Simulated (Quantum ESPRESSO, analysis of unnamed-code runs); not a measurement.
# Calculated records

## Si (Fd-3m):B_Si (−1), modes by finite differences (Quantum ESPRESSO)

The cell holds 64 atoms: 63 Si and 1 B. Its edges and angles: a = 10.936 Å, b = 10.936 Å, c = 10.936 Å, α = 90.0°, β = 90.0°, γ = 90.0°. It derives from Si. Nearest the centre at fractional (0.500, 0.500, 0.500): B57 at 0.00 Å, Si38 at 2.10 Å, Si16 at 2.10 Å, Si61 at 2.10 Å, Si23 at 2.10 Å, Si59 at 3.79 Å, Si44 at 3.79 Å, Si60 at 3.80 Å. The cell carries charge −1.

* method: Quantum ESPRESSO plane-wave DFT, PBE, GBRV 1.5 PBE potentials; relaxation of all atoms of a defect supercell at fixed charge in a uniform background (and 2 further levels or steps)
* program: Quantum ESPRESSO 7.5 and analysis of the unnamed code runs 0.2.0
* settings of one run: cutoff 612.256 eV, 136 bands, potential files B: b_pbe_v1.4.uspp.F.UPF, Si: si_pbe_v1.uspp.F.UPF, valence B: 3.0, Si: 4.0 e, potential kinds B: us, Si: us
* cost: 31 runs, 44 min in all on 4 MPI ranks of Arm Neoverse V1, shared host (the runs of this entry)
* notes: The cell carries charge −1 in a uniform background. Limits: harmonic modes at zero temperature, one cell at the zone centre, and PBE’s own bond lengths, which move frequencies by a few per cent; hydrogen in a bridge or a short hydrogen bond is strongly anharmonic, and modes on the outer displaced atoms depend on the cut.
* atoms displaced: 5
* highest modes: 594 (3 modes), 370, 353 (2 modes), 348 (3 modes) cm⁻¹
* highest mode lies on: B57, share 0.82

The highest mode lies at 594 cm⁻¹, with a share of 0.82 on B57. In the relaxed cell the nearest neighbours of B57 are Si61 at 2.10 Å, Si16 at 2.10 Å and Si38 at 2.10 Å.

[Hosts, paths, dates, database ids (printed as entryN), source tags and the programs' standing remarks are cut or masked in the printed files.]
